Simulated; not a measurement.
# Decaying states in the gap of Y2TeBr2O, part 2 of 3

Wanted: the relaxed cell of Y2TeBr2O, its band edges and its decay constants. It is built by putting Te for part of the O in the YBrO structure of space group R-3m, with the volume rescaled by atomic radii. The parent structure comes from the Materials Project.

PBE DFT, plane waves, PAW files (the session's first sound run).

So far. Step 2 (Relaxing the new crystal): The largest force component on a free atom ends at 0.0015 eV/Å.

The structure was built from a prototype and need not be the compound's stable phase.

## (3) Band edges

The energy window and the wavevectors of the next steps follow from the band edges, so these are searched first, off the mesh as well.

The input, input.yaml:

```yaml
crystal:
  lattice:
    - [1.9572173324, 1.1299999537, 12.7762445105]
    - [-1.9572173324, 1.1299999537, 12.7762445105]
    - [0.0, -2.2599999074, 12.7762445105]
  atoms:
    - { symbol: "Y", position: [0.7312139986, 0.7312139986, 0.7312139986] }
    - { symbol: "Y", position: [0.2554124217, 0.2554124217, 0.2554124217] }
    - { symbol: Br, position: [0.874450869, 0.874450869, 0.874450869] }
    - { symbol: Br, position: [0.1158710507, 0.1158710507, 0.1158710507] }
    - { symbol: Te, position: [0.6373003867, 0.6373003867, 0.6373003867] }
    - { symbol: O, position: [0.3857512733, 0.3857512733, 0.3857512733] }
kpoints:
  mp_grid: { grid: [8, 8, 8] }
  band_path: { path: [VBM, CBM], npoints: 30 }
scf:
  occupations: { method: fixed }
hamiltonian:
  xc: pbe
output:
  eigenvalues: true
  write_potential: true
  write_density: true
  volumetric_format: npy
  elf: true
```

On the command line:

```bash
dft run input.yaml --threads 2 --pin off --max-ram 4096MiB --backend cpu --events-out ev --progress --plain --runs-dir out
```

Numbers of over 12 decimals in the logs are rounded to 6 here.

The program printed:

```text
[...]
Crystal: 6 atoms, lattice volume = 169.540 Å³
Basis set: ecut = 420 eV, 3355 PW (Γ), FFT grids on a1−a2, a2, −a2+a3
Bands: 35, of which v1, the nominal top of the filled ones, is band 29 counted from 1 (28 counted from 0)
Symmetry: 6 space group operations
[...]
k-points: 65 of 512 (time reversal used)
[...]
SCF iter   1: F=—  HF=-20821.083494 eV  |F-HF|=—  |Δ(HF+E_count)|=         —  Δρ=3.39e-3  dr2=1.81e-1  ethr=1.77e-3  ⟨swp⟩=5.4  Hψ=8269  notcnv=0  defer=240
[...]
SCF iter   8: F=-20821.057923 eV  HF=-20821.057923 eV  |F-HF|=8.30e-8  |Δ(HF+E_count)|=   6.56e-7  Δρ=6.11e-6  dr2=8.41e-8  ethr=1.72e-10  ⟨swp⟩=10.5  Hψ=11324  notcnv=0
SCF 1 converged in 8 iterations: F = -20821.057923 eV  dr2 = 8.41e-8
[...]
NSCF: frozen V_eff on 32 k-points
[...]
SCF converged after 8 iterations
Free energy (F): -20821.057923 eV
[...]
Internal energy: -20821.057923 eV  (E = F + TS)
E sigma→0 (E₀):  -20821.057923 eV
Fermi energy:    6.264382 eV
[...]
--- Band table (eV; the first three rows and the last of 65) ---
  k-point 0: bands = [... 25 lower, 5.3676, 5.4170, 6.2644, 6.2644, 7.8725, 8.4311, 8.4311, 9.3625, ... 2 higher]
  k-point 1: bands = [... 25 lower, 5.2577, 5.3823, 5.6543, 6.1212, 7.9114, 8.3314, 8.6724, 9.8448, ... 2 higher]
  k-point 2: bands = [... 25 lower, 4.6749, 5.0083, 5.3121, 5.8688, 7.4791, 8.7139, 9.2138, 9.9615, ... 2 higher]
  k-point 64: bands = [... 25 lower, 5.3679, 5.3679, 6.2642, 6.2642, 7.9457, 8.4310, 8.4310, 9.5617, ... 2 higher]
```

It took 65 s on 2 threads of Arm Neoverse V2, shared host; peak memory 0.56 GiB.

In the SCF lines HF is the Harris–Foulkes energy and dr2 the Hartree energy of the density residual, in eV; the loop may stop once dr2 is under the threshold and the program's other checks hold. Hψ counts applications of the Hamiltonian.

Numbers from this step:

```
free energy         : -20821.0579 eV
Fermi energy        : 6.264 eV
gap on the k-mesh   : 0.6273 eV
gap on path         : 0.6273 eV, by band count; negative where bands overlap
direct gap on path  : 1.286 eV
edge places on path : 0, 0.9411 1/A along the path
```

The electronic bands at the labelled points (eV, zero at the Fermi level (highest filled level under fixed occupations); v1 is the highest filled band, c1 the lowest empty one):

```
  point     v4     v3     v2     v1    c1    c2    c3    c4
    VBM  -0.90  -0.85   0.00   0.00  1.61  2.17  2.17  3.10
halfway  -1.60  -1.25  -0.98  -0.40  1.22  2.46  2.95  3.72
    CBM  -1.81  -1.65  -1.09  -0.66  0.63  3.85  4.03  4.06
```

Valence density in the ac plane of the cell as run, not the conventional one, at fractional y = 0.116, with atoms of Br within 0.2 Å of it. It is the smooth field of the valence electrons, not physical close to the nuclei.

Ten steps, logarithmic in the rise over the least value, from '0' (0.0 e/Å³) to '9' (3.1 e/Å³), each cell a mean:
```
0001235777775310123455443222222210000
0000112457777531002355654322222221100
0000011234567653200134666543222222210
1000001122345665320012466665322222221
2110000122223455432100245677643222222
2221000012333333433210013567765422222
2222110001233332333211000245676643222
2222221100123443322221100013567765332
3332222211012345442221110000235666543
4444333222111235554321111100012456654
4455543332211113456543212211000134555
4445676533322111245654322222211001344
3444578875333221113455543223333210012
1233357898743332211235554323444432100
0012224689986433221112444433345555321
1000112358999753332111133443234566653
5310001124799986433221112233323467776
7642100011358999743322110112222245777
7776420000124689975332211001122223577
7667753100011357887533222100011112346
6775676420001223567753322210000011124
3567557753100122345665332221100000011
1246776776410012334444432222210000000
0113467777642101234444432222221100000
```
Columns run along a (13.0 Å), rows up along c (13.0 Å). Atoms in or near the plane, at fractional coordinates: Br at (0.12, 0.12).

ELF in the ac plane of the cell as run, not the conventional one, at fractional y = 0.116, with atoms of Br within 0.2 Å of it. It is the smooth field of the valence electrons, not physical close to the nuclei.

Ten even steps from '0' (0.01) to '9' (0.88), each cell a mean:
```
0000147987899620147898531001222110000
0000002589999973003789985310123221000
0000000126899997400268999852112332210
0000001101368999741015899997421233321
1000000121013688874100479999863112332
2110000023210125775310026899998521122
2211000002343101244320001489999863001
0112110000134421001210000026899997310
0001121110013554210000000000479999841
1111112221100246542000000000015899985
5224421123321013665310000111000258998
8523675212343200256642000134431002688
7752379862234431013665310025676410035
3454226998523454210246542003688874100
0023311599974245431013554210379999741
3000110038999623444200135431026999997
9620000001699984234321002343102699999
8985100000037999522332100023310158987
3589740000001589972122210001221014797
7215996200000026897311221000011100379
8830279840000111368631121100000000025
4785104996200134323552011110000000001
0268830289730014664222100121100000000
0013787338985101478752100012211000000
```
Columns run along a (13.0 Å), rows up along c (13.0 Å). Atoms in or near the plane, at fractional coordinates: Br at (0.12, 0.12).

Electrostatic potential energy in the ac plane of the cell as run, not the conventional one, at fractional y = 0.116, with atoms of Br within 0.2 Å of it. With pseudopotentials it is smooth inside the atoms' cores, unlike the true potential.

Ten even steps from '0' (-46 eV) to '9' (12 eV), each cell a mean:
```
9999998620169999999988888899999999999
9999999986336899999988888899999999999
9999999999876799999999877889999999999
9999999999998889999999986678999999999
9999999999999999999999998656899999999
9999999999999999999999999875578999999
9999999999999999999999999998656889999
8999999999999999999999999999876688888
8889999999999999889999999999998778888
8777899999999999988899999999999988888
8876678999999999999889999999999999888
8887545789999999999988899999999999999
9998752357899999999999889999999999999
9999875212578999999999998999999999999
9999988520036899999999999999999889999
9999999863001478999999999999999877799
9999999987510026899999999999999986346
3699999999863001579999999999999998510
0037999999987521147899999999999999851
1000489999999875324789999999999999997
8300027999999998754568999999999999999
9961000489999999887667899999999999999
9998400027999999998877788999999999999
9999962001699999999888888899999999999
```
Columns run along a (13.0 Å; values clipped at the 3rd and 97th percentile), rows up along c (13.0 Å). Atoms in or near the plane, at fractional coordinates: Br at (0.12, 0.12).

The searched edges give 0.627 eV, as on the mesh.

## (4) Decaying states in the gap

This step: PBE DFT, plane waves, PAW files; complex bands by layer matching along the plane's normal.

The same crystal is laid in a cell whose first two vectors span the (001) plane (indices of the standard conventional cell, whose axes can be ordered otherwise than in the bulk input). At fixed energy and wavevector in the plane the solver finds all kz, real and complex. A few wavevectors are listed, (0, 0), (-0.5, 0) and (0.5, 0) (two of them one point) in units of the plane's reciprocal vectors; the slowest state needn't be among them.

The input, input.yaml:

```yaml
crystal:
  lattice:
    - [3.914434665, 0.0, 0.0]
    - [1.957217332, 3.389999861, 0.0]
    - [1.957217332, -1.129999954, 12.77624451]
  atoms:
    - { symbol: "Y", position: [0.4624279972, 0.2687860014, 0.8063580042] }
    - { symbol: "Y", position: [0.5108248434, 0.7445875783, 0.2337627349] }
    - { symbol: Br, position: [0.748901738, 0.125549131, 0.376647393] }
    - { symbol: Br, position: [0.2317421014, 0.8841289493, 0.6523868479] }
    - { symbol: Te, position: [0.2746007734, 0.3626996133, 0.0880988399] }
    - { symbol: O, position: [0.7715025466, 0.6142487267, 0.8427461801] }
kpoints:
  mp_grid: { grid: [8, 8, 8] }
scf:
  occupations: { method: fixed }
hamiltonian:
  xc: pbe
output:
  eigenvalues: true
  transmission:
    leads: [[0, 0]]
    kpoints: [[0.0, 0.0], [-0.5, 0.0], [0.5, 0.0]]
    e_range: [-1.0, 1.63]
    de: 0.07
```

The program printed:

```text
[...]
Crystal: 6 atoms, lattice volume = 169.540 Å³
Basis set: ecut = 420 eV, 3355 PW (Γ)
Bands: 35, of which v1, the nominal top of the filled ones, is band 29 counted from 1 (28 counted from 0)
Symmetry: 6 space group operations
[...]
k-points: 65 of 512 (time reversal used)
[...]
SCF iter   1: F=—  HF=-20821.083537 eV  |F-HF|=—  |Δ(HF+E_count)|=         —  Δρ=3.39e-3  dr2=1.81e-1  ethr=1.77e-3  ⟨swp⟩=5.4  Hψ=8191  notcnv=0  defer=241
[...]
SCF iter   8: F=-20821.057925 eV  HF=-20821.057925 eV  |F-HF|=7.77e-8  |Δ(HF+E_count)|=   6.36e-7  Δρ=6.05e-6  dr2=8.18e-8  ethr=1.72e-10  ⟨swp⟩=10.4  Hψ=11303  notcnv=0
SCF 1 converged in 8 iterations: F = -20821.057925 eV  dr2 = 8.18e-8
[...]
transmission: 20 of 60 steps passed
transmission: 40 of 60 steps passed
transmission: 60 of 60 steps passed
SCF converged after 8 iterations
Free energy (F): -20821.057925 eV
[...]
Internal energy: -20821.057925 eV  (E = F + TS)
E sigma→0 (E₀):  -20821.057925 eV
Fermi energy:    6.264383 eV
[...]
--- Band table (eV; the first three rows and the last of 65) ---
  k-point 0: bands = [... 25 lower, 5.3676, 5.4170, 6.2644, 6.2644, 7.8725, 8.4311, 8.4311, 9.3625, ... 2 higher]
  k-point 1: bands = [... 25 lower, 5.3677, 5.3908, 6.2644, 6.2644, 7.8840, 8.4311, 8.4311, 9.3874, ... 2 higher]
  k-point 2: bands = [... 25 lower, 5.3677, 5.3677, 6.2643, 6.2643, 7.9106, 8.4311, 8.4311, 9.4529, ... 2 higher]
  k-point 64: bands = [... 25 lower, 4.2840, 4.4656, 4.5626, 5.2442, 8.1738, 9.1033, 9.5268, 9.7696, ... 2 higher]
--- Transmission ---
  basis      : 121 plane waves across, 20 finite elements along
  points     : 3, as listed
  energies   : 38 from -1.000000 to 1.590000 eV about the Fermi level, 0.070000 eV apart; the leads are filled to 0.313647 eV, and channels, transmission and decay are at 0.330000 eV
  crystal 0  : Te1Y2Br2O1, at the sites [0, 0], period 12.7762 Å: whole cells are its period
    offset         : up to 0.0000 Å between an atom of the period and one for which it stands
    channels       : 0.000000e0 a spin
    conductance    : none, the energies end too early or step too widely for 300 K: set another output.transmission.e_range or a lower de, or, where they end at an eighth of basis.ecutwfc, a higher one
    slowest decay  : 0.2513 /Å at (0.0000, 0.0000)
```

It took 52 s on 2 threads; peak memory 0.56 GiB.

Numbers from this step:

* level to which the leads are filled: 0.3136 eV from the Fermi level
* decay constant at the filling level, zone centre: 0.2513 Å⁻¹
* decay constant at the filling level, slowest listed point: 0.2513 Å⁻¹

K parallel (0, 0); values up to 1.411 1/Å, a degenerate pair printed once or twice; energies at which all values exceed this have no row. Im kz of the slowest decaying states against energy, zero at the highest filled level on the SCF mesh:

```
energy (eV)  decay 1 (Å⁻¹)  decay 2 (Å⁻¹)  decay 3 (Å⁻¹)  decay 4 (Å⁻¹)
      -1.00          0.575          0.947           1.08           1.39
      -0.93          0.484          0.941           1.07           1.38
      -0.79         0.0859          0.570          0.930           1.05
      -0.72          0.122          0.605          0.924           1.04
      -0.58          0.165          0.639          0.912           1.02
      -0.51          0.180          0.647          0.905           1.00
      -0.37          0.203          0.651          0.893          0.984
      -0.30          0.212          0.646          0.886          0.973
      -0.16          0.226          0.617          0.873          0.951
      -0.09          0.232          0.581          0.866          0.940
      -0.02          0.237          0.471          0.859          0.929
       0.05          0.241          0.551          0.851          0.917
       0.12          0.244          0.627          0.844          0.905
       0.26          0.250          0.703          0.829          0.879
       0.33          0.251          0.731          0.821          0.863
       0.47          0.253          0.804          0.804           1.27
       0.54          0.253          0.796          0.805           1.26
       0.68          0.252          0.778          0.806           1.25
       0.75          0.250          0.769          0.805           1.25
       0.89          0.245          0.750          0.802           1.23
       0.96          0.241          0.740          0.799           1.23
       1.10          0.231          0.719          0.793           1.22
       1.17          0.224          0.708          0.789           1.21
       1.31          0.205          0.684          0.781           1.20
       1.38          0.190          0.671          0.775           1.19
       1.52          0.139          0.644          0.763           1.18
       1.59         0.0717          0.629          0.756           1.18
```

K parallel (-0.5, 0); values up to 1.411 1/Å, a degenerate pair printed once or twice; energies at which all values exceed this have no row. The Im kz of the slowest decaying states by energy, zero at the highest filled level on the SCF mesh:

```
energy (eV)  decay 1 (Å⁻¹)  decay 2 (Å⁻¹)  decay 3 (Å⁻¹)  decay 4 (Å⁻¹)
      -1.00          0.370          0.531          0.825              -
      -0.86          0.413          0.496          0.818              -
      -0.72          0.407          0.436           0.81              -
      -0.58          0.428          0.452          0.802              -
      -0.51          0.458          0.478          0.797              -
      -0.37          0.468          0.531          0.788              -
      -0.23          0.473          0.561          0.779              -
      -0.09          0.476          0.582          0.770              -
      -0.02          0.477          0.590          0.765              -
       0.05          0.476          0.597          0.761              -
       0.19          0.472          0.608          0.751              -
       0.26          0.468          0.612          0.747              -
       0.40          0.455          0.620          0.738              -
       0.54          0.421          0.625          0.729              -
       0.68          0.378          0.430          0.628          0.721
       0.82          0.451          0.462          0.630          0.713
       0.96          0.478          0.480          0.631          0.706
       1.10          0.488          0.498          0.630          0.699
       1.17          0.492          0.504          0.630          0.696
       1.31          0.499          0.514          0.628          0.691
       1.45          0.503          0.520          0.625          0.687
       1.59          0.507          0.524          0.621          0.686
```

K parallel (0.5, 0); values up to 1.411 1/Å, a degenerate pair printed once or twice; energies at which all values exceed this have no row. Im kz of the slowest decaying states against energy, zero at the highest filled level on the SCF mesh:

```
energy (eV)  decay 1 (Å⁻¹)  decay 2 (Å⁻¹)  decay 3 (Å⁻¹)  decay 4 (Å⁻¹)
      -1.00          0.370          0.531          0.825              -
      -0.93          0.395          0.516          0.822              -
      -0.79          0.426          0.464          0.814              -
      -0.72          0.407          0.436           0.81              -
      -0.58          0.428          0.452          0.802              -
      -0.51          0.458          0.478          0.797              -
      -0.37          0.468          0.531          0.788              -
      -0.30          0.471          0.548          0.784              -
      -0.16          0.475          0.572          0.775              -
      -0.09          0.476          0.582          0.770              -
      -0.02          0.477          0.590          0.765              -
       0.05          0.476          0.597          0.761              -
       0.12          0.475          0.603          0.756              -
       0.26          0.468          0.612          0.747              -
       0.33          0.463          0.616          0.742              -
       0.47          0.442          0.622          0.733              -
       0.54          0.421          0.625          0.729              -
       0.68          0.378          0.430          0.628          0.721
       0.75          0.426          0.450          0.629          0.717
       0.89          0.468          0.471          0.630          0.709
       0.96          0.478          0.480          0.631          0.706
       1.10          0.488          0.498          0.630          0.699
       1.17          0.492          0.504          0.630          0.696
       1.31          0.499          0.514          0.628          0.691
       1.38          0.501          0.518          0.626          0.689
       1.52          0.505          0.523          0.623          0.686
       1.59          0.507          0.524          0.621          0.686
```

At +0.33 eV, the grid energy nearest the filling level (the middle of the gap on the SCF mesh), the slowest state at the listed wavevectors decays with κ = 0.251 Å⁻¹, its amplitude falling by e over 4.0 Å. Through 1 nm of this crystal that state's transmission falls by exp(−2 × 0.251 Å⁻¹ × 10 Å) = 0.0066.

(Part 2 of 3 ends here.)

[Logs are printed without paths, hosts, clocks, repeated set-up lines and the standing remarks that a program may print on its own settings, such as how far it seeks lower states.]

[Hosts, paths, dates, database ids (printed as entryN), source tags and the programs' standing remarks are cut or masked in the printed files.]
